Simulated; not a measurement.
# WGe2P4 bilayer (AB) in a perpendicular field, part 2 of 3

What dipole does a perpendicular field induce in the WGe2P4 bilayer (AB), and does the gap follow? A positive field points along +c.

Plane-wave DFT, PBE-D4, built-in PAW.

So far. Step 2 (Relaxing the slab): The lattice constant a goes from 3.580 to 3.496 Å.

## Step 3: Single point, field 0, start network

A sawtooth potential applies the field, turning back in the middle of the vacuum. With the dipole correction the typed value is the field outside the slab. The induced dipole is small, so the SCF threshold is tight.

The cell differs from the one that the last finished run ended in (c 72.396 → 40.162 Å).

Contents of input.yaml:

```yaml
crystal:
  lattice:
    - [3.4964540227, 0.0, 0.0]
    - [-1.7482270114, 3.0280180069, 0.0]
    - [0.0, 0.0, 40.1621203248]
  atoms:
    - { symbol: P, position: [0.0, 0.0, 0.2240917543] }
    - { symbol: Ge, position: [0.3333333333, 0.6666666667, 0.251695522] }
    - { symbol: P, position: [0.3333333333, 0.6666666667, 0.3094321759] }
    - { symbol: W, position: [0.0, 0.0, 0.3441801935] }
    - { symbol: P, position: [0.3333333333, 0.6666666667, 0.3789368033] }
    - { symbol: Ge, position: [0.3333333333, 0.6666666667, 0.4366489422] }
    - { symbol: P, position: [0.0, 0.0, 0.4642829046] }
    - { symbol: P, position: [0.3333333333, 0.6666666667, 0.5357938777] }
    - { symbol: Ge, position: [0.6666666667, 0.3333333333, 0.5633417031] }
    - { symbol: P, position: [0.6666666667, 0.3333333333, 0.6210769924] }
    - { symbol: W, position: [0.3333333333, 0.6666666667, 0.6558187689] }
    - { symbol: P, position: [0.6666666667, 0.3333333333, 0.690566182] }
    - { symbol: Ge, position: [0.6666666667, 0.3333333333, 0.748303966] }
    - { symbol: P, position: [0.3333333333, 0.6666666667, 0.7759082457] }
kpoints:
  mp_grid: { grid: [18, 18, 1] }
  band_path:
    path: [[0, 0, 0], [0.5, 0, 0], [0.33333333, 0.33333333, 0], [0, 0, 0]]
    npoints: 16
hamiltonian:
  xc: pbe
  dispersion: d4
scf:
  occupations: { method: fermi_dirac, width: 0.02585 }
  convergence: { dr2_threshold: 1.0e-10 }
efield:
  axis: 3
  dipole_correction: true
  ramp_position: 0.97
  ramp_width: 0.06
  amplitude: 0
output:
  dos: { projected: true, e_range: [-6, 5] }
  bader: true
  write_potential: true
  write_density: true
  volumetric_format: npy
  elf: true
```

Launch:

```bash
$ dft run input.yaml --threads 4 --pin off --max-ram 12288MiB --backend cpu --events-out ev --progress --plain --runs-dir out
```

Numbers of over 12 decimals in the logs are rounded to 6 here.

The log of the run:

```text
[...]
Crystal: 14 atoms, lattice volume = 425.209 Å³
Basis set: ecut = 420 eV, 8313 PW (Γ)
Bands: 76, of which v1, the nominal top of the filled ones, is band 62 counted from 1 (61 counted from 0)
Symmetry: 6 space group operations
[...]
k-points: 37 of 324 (time reversal used)
[...]
SCF iter   1: F=—  HF=-44002.391416 eV  |F-HF|=—  |Δ(HF+E_count)|=         —  Δρ=4.60e-3  dr2=7.86e-1  ethr=1.77e-3  p=0.003 e·Å  D=1.32e-3 V/Å  ΔV_dip=-0.05 eV  dr2_dipole=4.67e-3  V_vac-E_F(+/−)=5.09/5.14 eV  ⟨swp⟩=9.2  Hψ=13592  notcnv=0  defer=23
efield: sawtooth ramp at fractional position 0.9700 (set: `efield.ramp_position`, or a place that a band, a saddle search or an elastic batch's reference lends), width 0.0600; the density the first Hamiltonian is built on has a dipole p = 0.003 e·Å; the dipole correction subtracts the counter field D = 1.32e-3 V/Å, which shifts the + side's vacuum level by -0.05 eV against the − side's; the planar-averaged density in the ramp window peaks in size at 2.7e-5 e/Å³
[...]
SCF iter   2: F=—  HF=-44004.601044 eV  |F-HF|=—  |Δ(HF+E_count)|=    2.21e0  Δρ=2.07e-2  dr2=4.45e1  ethr=6.34e-4  p=-0.005 e·Å  D=-2.14e-3 V/Å  ΔV_dip=0.09 eV  dr2_dipole=1.92e-2  V_vac-E_F(+/−)=2.48/2.39 eV  ⟨swp⟩=5.7  Hψ=5663  notcnv=0  defer=284  recentre
[...]
SCF iter  17: F=-44002.322890 eV  HF=-44002.322890 eV  |F-HF|=4.37e-11  |Δ(HF+E_count)|=  2.18e-11  Δρ=7.89e-8  dr2=6.06e-11  ethr=1.00e-12  p=-0.004 e·Å  D=-1.81e-3 V/Å  ΔV_dip=0.07 eV  dr2_dipole=8.21e-13  V_vac-E_F(+/−)=4.87/4.80 eV  ⟨swp⟩=12.4  Hψ=12677  notcnv=0
SCF 1 converged in 17 iterations: F = -44002.322890 eV  dr2 = 6.06e-11
[...]
NSCF: frozen V_eff on 49 k-points
efield: sawtooth ramp at fractional position 0.9700 (kept from the solve that this one continues, or follows in the run), width 0.0600; the density the first Hamiltonian is built on has a dipole p = -0.004 e·Å; the dipole correction subtracts the counter field D = -1.81e-3 V/Å, which shifts the + side's vacuum level by +0.07 eV against the − side's; the planar-averaged density in the ramp window peaks in size at 2.3e-5 e/Å³
[...]
SCF converged after 17 iterations
Free energy (F): -44002.322890 eV
[...]
Internal energy: -44002.322845 eV  (E = F + TS)
E sigma→0 (E₀):  -44002.322867 eV
Entropy (-TS):   -0.000045 eV (-0.003 meV/atom)
Fermi energy:    4.392449 eV
Dipole field:    D = -0.001810 V/Å  (p = -0.004254 e·Å, saw-weighted, corrected)
Work function:   Φ+ = 4.8730 eV   Φ− = 4.8003 eV
Levels:          The Fermi level and band energies are counted from a zero that moves with the ramp; work functions are not
[...]
--- Band table (eV; the first three rows and the last of 37) ---
  k-point 0: bands = [... 58 lower, 3.5691, 3.5691, 3.6573, 4.2747, 6.7032, 6.7032, 6.7790, 6.7790, ... 10 higher]
  k-point 1: bands = [... 58 lower, 3.4327, 3.4766, 3.7091, 4.2315, 6.5937, 6.6639, 6.7937, 6.8295, ... 10 higher]
  k-point 2: bands = [... 58 lower, 3.2384, 3.2957, 3.6760, 4.0723, 6.3419, 6.3978, 6.4553, 6.6627, ... 10 higher]
  k-point 36: bands = [... 58 lower, 2.7549, 2.8247, 3.8130, 3.8954, 4.5119, 4.5803, 5.0689, 5.1776, ... 10 higher]
--- Bader charges: 14 sites ---
  site symbol  charge [e]  shift [e]
     0      P     -0.4829     0.0018
     1     Ge      0.6553     0.0026
     2      P     -0.7003     0.0030
     3      W      1.0553     0.0043
     4      P     -0.6990     0.0030
     5     Ge      0.6528     0.0026
     6      P     -0.4796     0.0018
     7      P     -0.4807     0.0017
     8     Ge      0.6520     0.0026
     9      P     -0.7007     0.0030
    10      W      1.0550     0.0043
    11      P     -0.6998     0.0030
    12     Ge      0.6552     0.0026
    13      P     -0.4829     0.0018
  estimated error of the sums over rays = 9.4e-4 e
```

Wall time 1.9 min (4 threads of Intel Xeon Platinum 8488C (Sapphire Rapids), shared host); peak memory 2 GiB; 7.5 min of CPU time.

Numbers from this step:

* dipole along the normal: -0.004254 e·Å
* gap along the path: 0.2372 eV
* smallest direct gap along the path: 0.6166 eV
* step between the vacuum levels: 0.07271 eV
* ionisation energy, upper face: 4.991 eV
* electron affinity, upper face: 4.754 eV
* ionisation energy, lower face: 4.918 eV
* gap, the smaller of path and mesh: 0.2372 eV

Running mean over a fixed 2.5 Å (it still follows the layers) of the planar mean; the ramp of the sawtooth is left out. Electron's electrostatic potential energy less the Fermi level against z:

```
z (Å)  electron's electrostatic potential energy less the Fermi level (eV)
    4                                                                 4.80
    5                                                                 4.80
    6                                                                 4.76
    7                                                                 4.10
    8                                                               -0.910
    9                                                                -6.60
   10                                                                -7.50
   11                                                                -4.29
   12                                                                -4.92
   13                                                                -10.2
   14                                                                -10.9
   15                                                                -8.25
   16                                                                -4.46
   17                                                                -4.82
   18                                                                -8.38
   19                                                                -4.93
   20                                                                -1.13
   21                                                                -4.08
   22                                                                -8.22
   23                                                                -5.33
   24                                                                -4.34
   25                                                                -7.15
   26                                                                -10.9
   27                                                                -10.6
   28                                                                -5.40
   29                                                                -4.23
   30                                                                -6.74
   31                                                                -7.24
   32                                                                -1.88
   33                                                                 3.76
   34                                                                 4.81
   35                                                                 4.87
   36                                                                 4.87
```

The density of states has structure finer than the step of the table below, so its rows give means over 0.25 eV, whole bins alone (the curve runs from -6 to 2.11 eV). Peaks (eV: height): -5.040: 13.4, -2.990: 18.2, -2.500: 16.5, -2.420: 14.5, -2.330: 17.4, -2.200: 23.7, 2.020: 13.0.

Density of states against energy, zero at the Fermi level of the run, which the smearing sets inside the gap; means over each step:

```
energy (eV)  density of states (states/eV a cell)
      -5.75                                  7.17
      -5.50                                  7.72
      -5.25                                  6.68
      -5.00                                  8.69
      -4.75                                  6.64
      -4.50                                  5.74
      -4.25                                  5.58
      -4.00                                  7.80
      -3.75                                  7.58
      -3.50                                  8.86
      -3.25                                  8.87
      -3.00                                  12.7
      -2.75                                  12.0
      -2.50                                  12.6
      -2.25                                  13.2
      -2.00                                  9.64
      -1.75                                  7.89
      -1.50                                  9.06
      -1.25                                  7.53
      -1.00                                  4.15
      -0.75                                  2.20
      -0.50                                 0.553
      -0.25                                 0.422
       0.00                                0.0146
       0.25                                 0.929
       0.50                                  2.33
       0.75                                  4.45
       1.00                                  4.57
       1.25                                  7.57
       1.50                                  8.89
       1.75                                  9.61
```

Projected DOS per atom over height of the atomic layer and energy from the Fermi level. Layers: P Ge P W P Ge P P Ge P W P Ge P from below.

Ten even steps from '0' (0.00 states/eV) to '9' (1.91 states/eV), each cell a mean:
```
23272223227233
22281222218122
11181111107011
11041111104011
00030000002000
00000000000000
00000000000000
00020000002000
10050011005101
21292123129212
31232155123214
72453144135427
61565143156526
52565255255525
32344243234323
22353233234322
22242222223222
21121122112112
21232122123222
12443222233421
12424222242321
11333111143311
```
Columns: height of the atomic layer (Å) from 9 to 31.2 (not evenly spaced); rows upwards: energy from the Fermi level (eV) from -5.96 to 2.05.

Electronic bands along the path, in eV, zero at the Fermi level of the run, which the smearing sets inside the gap:

```
  point  band 59  band 60  band 61  band 62  band 63  band 64  band 65  band 66
      Γ    -0.82    -0.82    -0.74    -0.12     2.31     2.31     2.39     2.39
halfway    -1.84    -1.46    -1.24    -1.15     1.19     1.42     1.56     1.76
      M    -1.87    -1.81    -1.53    -1.46     0.76     1.05     1.15     1.20
halfway    -1.98    -1.80    -1.12    -1.06     0.54     0.63     0.99     1.10
      K    -1.64    -1.57    -0.58    -0.50     0.12     0.19     0.68     0.79
halfway    -1.77    -1.46    -1.34    -1.26     1.36     1.44     1.53     1.61
      Γ    -0.82    -0.82    -0.74    -0.12     2.31     2.31     2.39     2.39
```

Valence density in the ca plane at fractional y = 0.667, with atoms of Ge and P and W within 0.2 Å of it. It is the smooth field of the valence electrons, not physical close to the nuclei.

Ten steps, logarithmic in the rise over the least value, from '0' (0 e/Å³) to '9' (38 e/Å³), each cell a mean:
```
00000000001111000000011111110000000111100000
00000000001111000000001111100000000111100000
00000000001111100000111111111000001111100000
00000000000111211011121111121110111211000001
00000000000124541112122111221211135521000001
00000000000138972221012111210122269841000012
00000000000137852121112111211121258731000011
00000000000112321111222111122111123321000001
00000000000111110001111111111100011111100000
```
Columns run along c (16.0 Å, from fractional 0.13 to 0.53 of the cell), rows up along a (3.5 Å). Atoms in or near the plane, at fractional coordinates: Ge at (0.25, 0.33), P at (0.31, 0.33), P at (0.38, 0.33), Ge at (0.44, 0.33).

ELF in the ca plane at fractional y = 0.667, with atoms of Ge and P and W within 0.2 Å of it. It is the smooth field of the valence electrons, not physical close to the nuclei.

Ten even steps from '0' (0.00) to '9' (0.87), each cell a mean:
```
00000000000000014688877642101344222224431012
00000000000000024788876542000232122112320002
00000000000000012567777653213576422246753123
00000000000000000134566544457899842489986544
00000000000000000001243213589646853586469853
00000000000000000000132001599300543540049951
00000000000000000000233001599402653562059851
00000000000000000012454333578889853589888753
00000000000000001356677654335788632368875334
```
Columns run along c (16.0 Å, from fractional 0.04 to 0.44 of the cell), rows up along a (3.5 Å). Atoms in or near the plane, at fractional coordinates: Ge at (0.25, 0.33), P at (0.31, 0.33), P at (0.38, 0.33), Ge at (0.44, 0.33).

Electrostatic potential energy in the ca plane at fractional y = 0.667, with atoms of Ge and P and W within 0.2 Å of it. With pseudopotentials it is smooth inside the atoms' cores, unlike the true potential.

Values in eV, 5 rows by 16 columns, each cell a mean:
```
  9   9   9   9   9   9   8   1   3   6   7   3  -7   3   7   6
  9   9   9   9   9   9   8   3   0   3   4   1  -2   1   4   4
  9   9   9   9   9   9   8   3 -25 -14 -18 -29   1 -26 -21 -12
  9   9   9   9   9   9   8   2 -32 -19 -26 -39   1 -35 -30 -17
  9   9   9   9   9   9   8   4  -8  -2  -1  -7   1  -6  -3  -1
```
Columns run along c (16.0 Å, from fractional 0.04 to 0.44 of the cell; values clipped at the 3rd and 97th percentile), rows up along a (3.5 Å). Atoms in or near the plane, at fractional coordinates: Ge at (0.25, 0.33), P at (0.31, 0.33), P at (0.38, 0.33), Ge at (0.44, 0.33).

The gap is 0.24 eV, with the valence edge 4.99 eV and the conduction edge 4.75 eV under the upper vacuum level. Spin-orbit coupling, left out in this run, matters for the bands of elements this heavy.

## Step 4: Single point, field 0.05 V/Å

input.yaml: that of step 3 with these lines changed.

```diff
@@ -36,6 +36,4 @@
   ramp_width: 0.06
-  amplitude: 0
+  amplitude: 0.05
 output:
-  dos: { projected: true, e_range: [-6, 5] }
-  bader: true
   write_potential: true
@@ -43,2 +41 @@
   volumetric_format: npy
-  elf: true
```

The log of the run:

```text
[...]
Crystal: 14 atoms, lattice volume = 425.209 Å³
Basis set: ecut = 420 eV, 8313 PW (Γ)
Bands: 76, of which v1, the nominal top of the filled ones, is band 62 counted from 1 (61 counted from 0)
Symmetry: 6 space group operations
[...]
k-points: 37 of 324 (time reversal used)
[...]
k-point 0: bands = [... 58 lower, 3.6016, 3.6016, 3.6588, 4.2766, 6.6805, 6.6805, 6.8012, 6.8012, ... 10 higher]
  k-point 1: bands = [... 58 lower, 3.4402, 3.5076, 3.7099, 4.2340, 6.5696, 6.6866, 6.7711, 6.8118, ... 10 higher]
  k-point 2: bands = [... 58 lower, 3.2658, 3.2970, 3.6753, 4.0760, 6.3231, 6.3861, 6.4785, 6.6689, ... 10 higher]
  k-point 36: bands = [... 58 lower, 2.7282, 2.8516, 3.7895, 3.9188, 4.4884, 4.6036, 5.0861, 5.1537, ... 10 higher]
[key lines of the parts left out:]
SCF converged after 22 iterations
Free energy (F): -44002.324367 eV
Fermi energy:    4.382669 eV
Dipole field:    D = 0.026951 V/Å  (p = 0.063331 e·Å, saw-weighted, corrected)
```

It took 86 s on 4 threads; peak memory 1.8 GiB.

The dipole is 0.0633 e·Å, 0.0676 e·Å from its value without field, and the gap 0.212 eV.

## Step 5: Atoms held, field -0.05 V/Å

input.yaml: that of step 4 with these lines changed.

```diff
@@ -36,3 +36,3 @@
   ramp_width: 0.06
-  amplitude: 0.05
+  amplitude: -0.05
 output:
```

The log of the run:

```text
[...]
Crystal: 14 atoms, lattice volume = 425.209 Å³
Basis set: ecut = 420 eV, 8313 PW (Γ)
Bands: 76, of which v1, the nominal top of the filled ones, is band 62 counted from 1 (61 counted from 0)
Symmetry: 6 space group operations
[...]
k-points: 37 of 324 (time reversal used)
[...]
k-point 0: bands = [... 58 lower, 3.5462, 3.5462, 3.6570, 4.2737, 6.7237, 6.7237, 6.7581, 6.7581, ... 10 higher]
  k-point 1: bands = [... 58 lower, 3.4312, 3.4570, 3.7094, 4.2301, 6.6170, 6.6405, 6.8140, 6.8403, ... 10 higher]
  k-point 2: bands = [... 58 lower, 3.2240, 3.2942, 3.6773, 4.0701, 6.3528, 6.4032, 6.4424, 6.6593, ... 10 higher]
  k-point 36: bands = [... 58 lower, 2.7820, 2.7979, 3.8365, 3.8718, 4.5355, 4.5568, 5.0509, 5.2015, ... 10 higher]
[key lines of the parts left out:]
SCF converged after 21 iterations
Free energy (F): -44002.324792 eV
Fermi energy:    4.399498 eV
Dipole field:    D = -0.030563 V/Å  (p = -0.071819 e·Å, saw-weighted, corrected)
```

Run time: 76 s. Hardware: 4 threads; peak memory 1.8 GiB; 5 min of CPU time.

The dipole is -0.0718 e·Å, -0.0676 e·Å from its value without field, and the gap 0.262 eV.

## Step 6: Single point, field 0.1 V/Å

input.yaml: that of step 5 with these lines changed.

```diff
@@ -34,5 +34,5 @@
   dipole_correction: true
-  ramp_position: 0.97
-  ramp_width: 0.06
-  amplitude: -0.05
+  ramp_position: 0.9694
+  ramp_width: 0.0613
+  amplitude: 0.1
 output:
```

The log of the run:

```text
[...]
Crystal: 14 atoms, lattice volume = 425.209 Å³
Basis set: ecut = 420 eV, 8313 PW (Γ)
Bands: 76, of which v1, the nominal top of the filled ones, is band 62 counted from 1 (61 counted from 0)
Symmetry: 6 space group operations
[...]
k-points: 37 of 324 (time reversal used)
[...]
k-point 0: bands = [... 58 lower, 3.6355, 3.6355, 3.6615, 4.2793, 6.6572, 6.6572, 6.8048, 6.8231, ... 10 higher]
  k-point 1: bands = [... 58 lower, 3.4478, 3.5410, 3.7116, 4.2374, 6.5452, 6.7076, 6.7479, 6.7919, ... 10 higher]
  k-point 2: bands = [... 58 lower, 3.2976, 3.2980, 3.6749, 4.0811, 6.2994, 6.3740, 6.5032, 6.6776, ... 10 higher]
  k-point 36: bands = [... 58 lower, 2.7019, 2.8784, 3.7661, 3.9416, 4.4650, 4.6263, 5.1023, 5.1297, ... 10 higher]
[key lines of the parts left out:]
SCF converged after 20 iterations
Free energy (F): -44002.329223 eV
Fermi energy:    4.372706 eV
Dipole field:    D = 0.055724 V/Å  (p = 0.130944 e·Å, saw-weighted, corrected)
```

It took 76 s on 4 threads; peak memory 1.8 GiB.

The dipole is 0.131 e·Å, 0.135 e·Å from its value without field, and the gap 0.186 eV.

## Step 7: Single point, field 0.2 V/Å

input.yaml: that of step 6 with these lines changed.

```diff
@@ -36,3 +36,3 @@
   ramp_width: 0.0613
-  amplitude: 0.1
+  amplitude: 0.2
 output:
```

The log of the run:

```text
[...]
Crystal: 14 atoms, lattice volume = 425.209 Å³
Basis set: ecut = 420 eV, 8313 PW (Γ)
Bands: 76, of which v1, the nominal top of the filled ones, is band 62 counted from 1 (61 counted from 0)
Symmetry: 6 space group operations
[...]
k-points: 37 of 324 (time reversal used)
[...]
k-point 0: bands = [... 58 lower, 3.6702, 3.7031, 3.7031, 4.2867, 6.6113, 6.6113, 6.7391, 6.8460, ... 10 higher]
  k-point 1: bands = [... 58 lower, 3.4631, 3.6080, 3.7183, 4.2467, 6.4964, 6.7020, 6.7297, 6.7664, ... 10 higher]
  k-point 2: bands = [... 58 lower, 3.2986, 3.3633, 3.6764, 4.0944, 6.2459, 6.3497, 6.5503, 6.7010, ... 10 higher]
  k-point 36: bands = [... 58 lower, 2.6517, 2.9312, 3.7210, 3.9852, 4.4199, 4.6694, 5.0829, 5.1309, ... 10 higher]
[key lines of the parts left out:]
SCF converged after 19 iterations
Free energy (F): -44002.349088 eV
Fermi energy:    4.354770 eV
Dipole field:    D = 0.113381 V/Å  (p = 0.266430 e·Å, saw-weighted, corrected)
```

The job ended after 76 s (4 threads; peak memory 1.8 GiB; 4.9 min of CPU time).

The dipole is 0.266 e·Å, 0.271 e·Å from its value without field, and the gap 0.133 eV.

(Part 2 of 3 ends here.)

[Logs are printed without paths, hosts, clocks, repeated set-up lines and the standing remarks that a program may print on its own settings, such as how far it seeks lower states.]

[Hosts, paths, dates, database ids (printed as entryN), source tags and the programs' standing remarks are cut or masked in the printed files.]

[Maps of the electrostatic potential energy from the program leave out the sawtooth potential of an applied field or a dipole correction, so their vacuum need not be flat; planar profiles and work functions include it.]

[The density of states shown here was stored with 400 of the rows of the run's finer table, so its peaks can read low, often by over a quarter, or be missed, and its means over a window can be off by a tenth or more.]
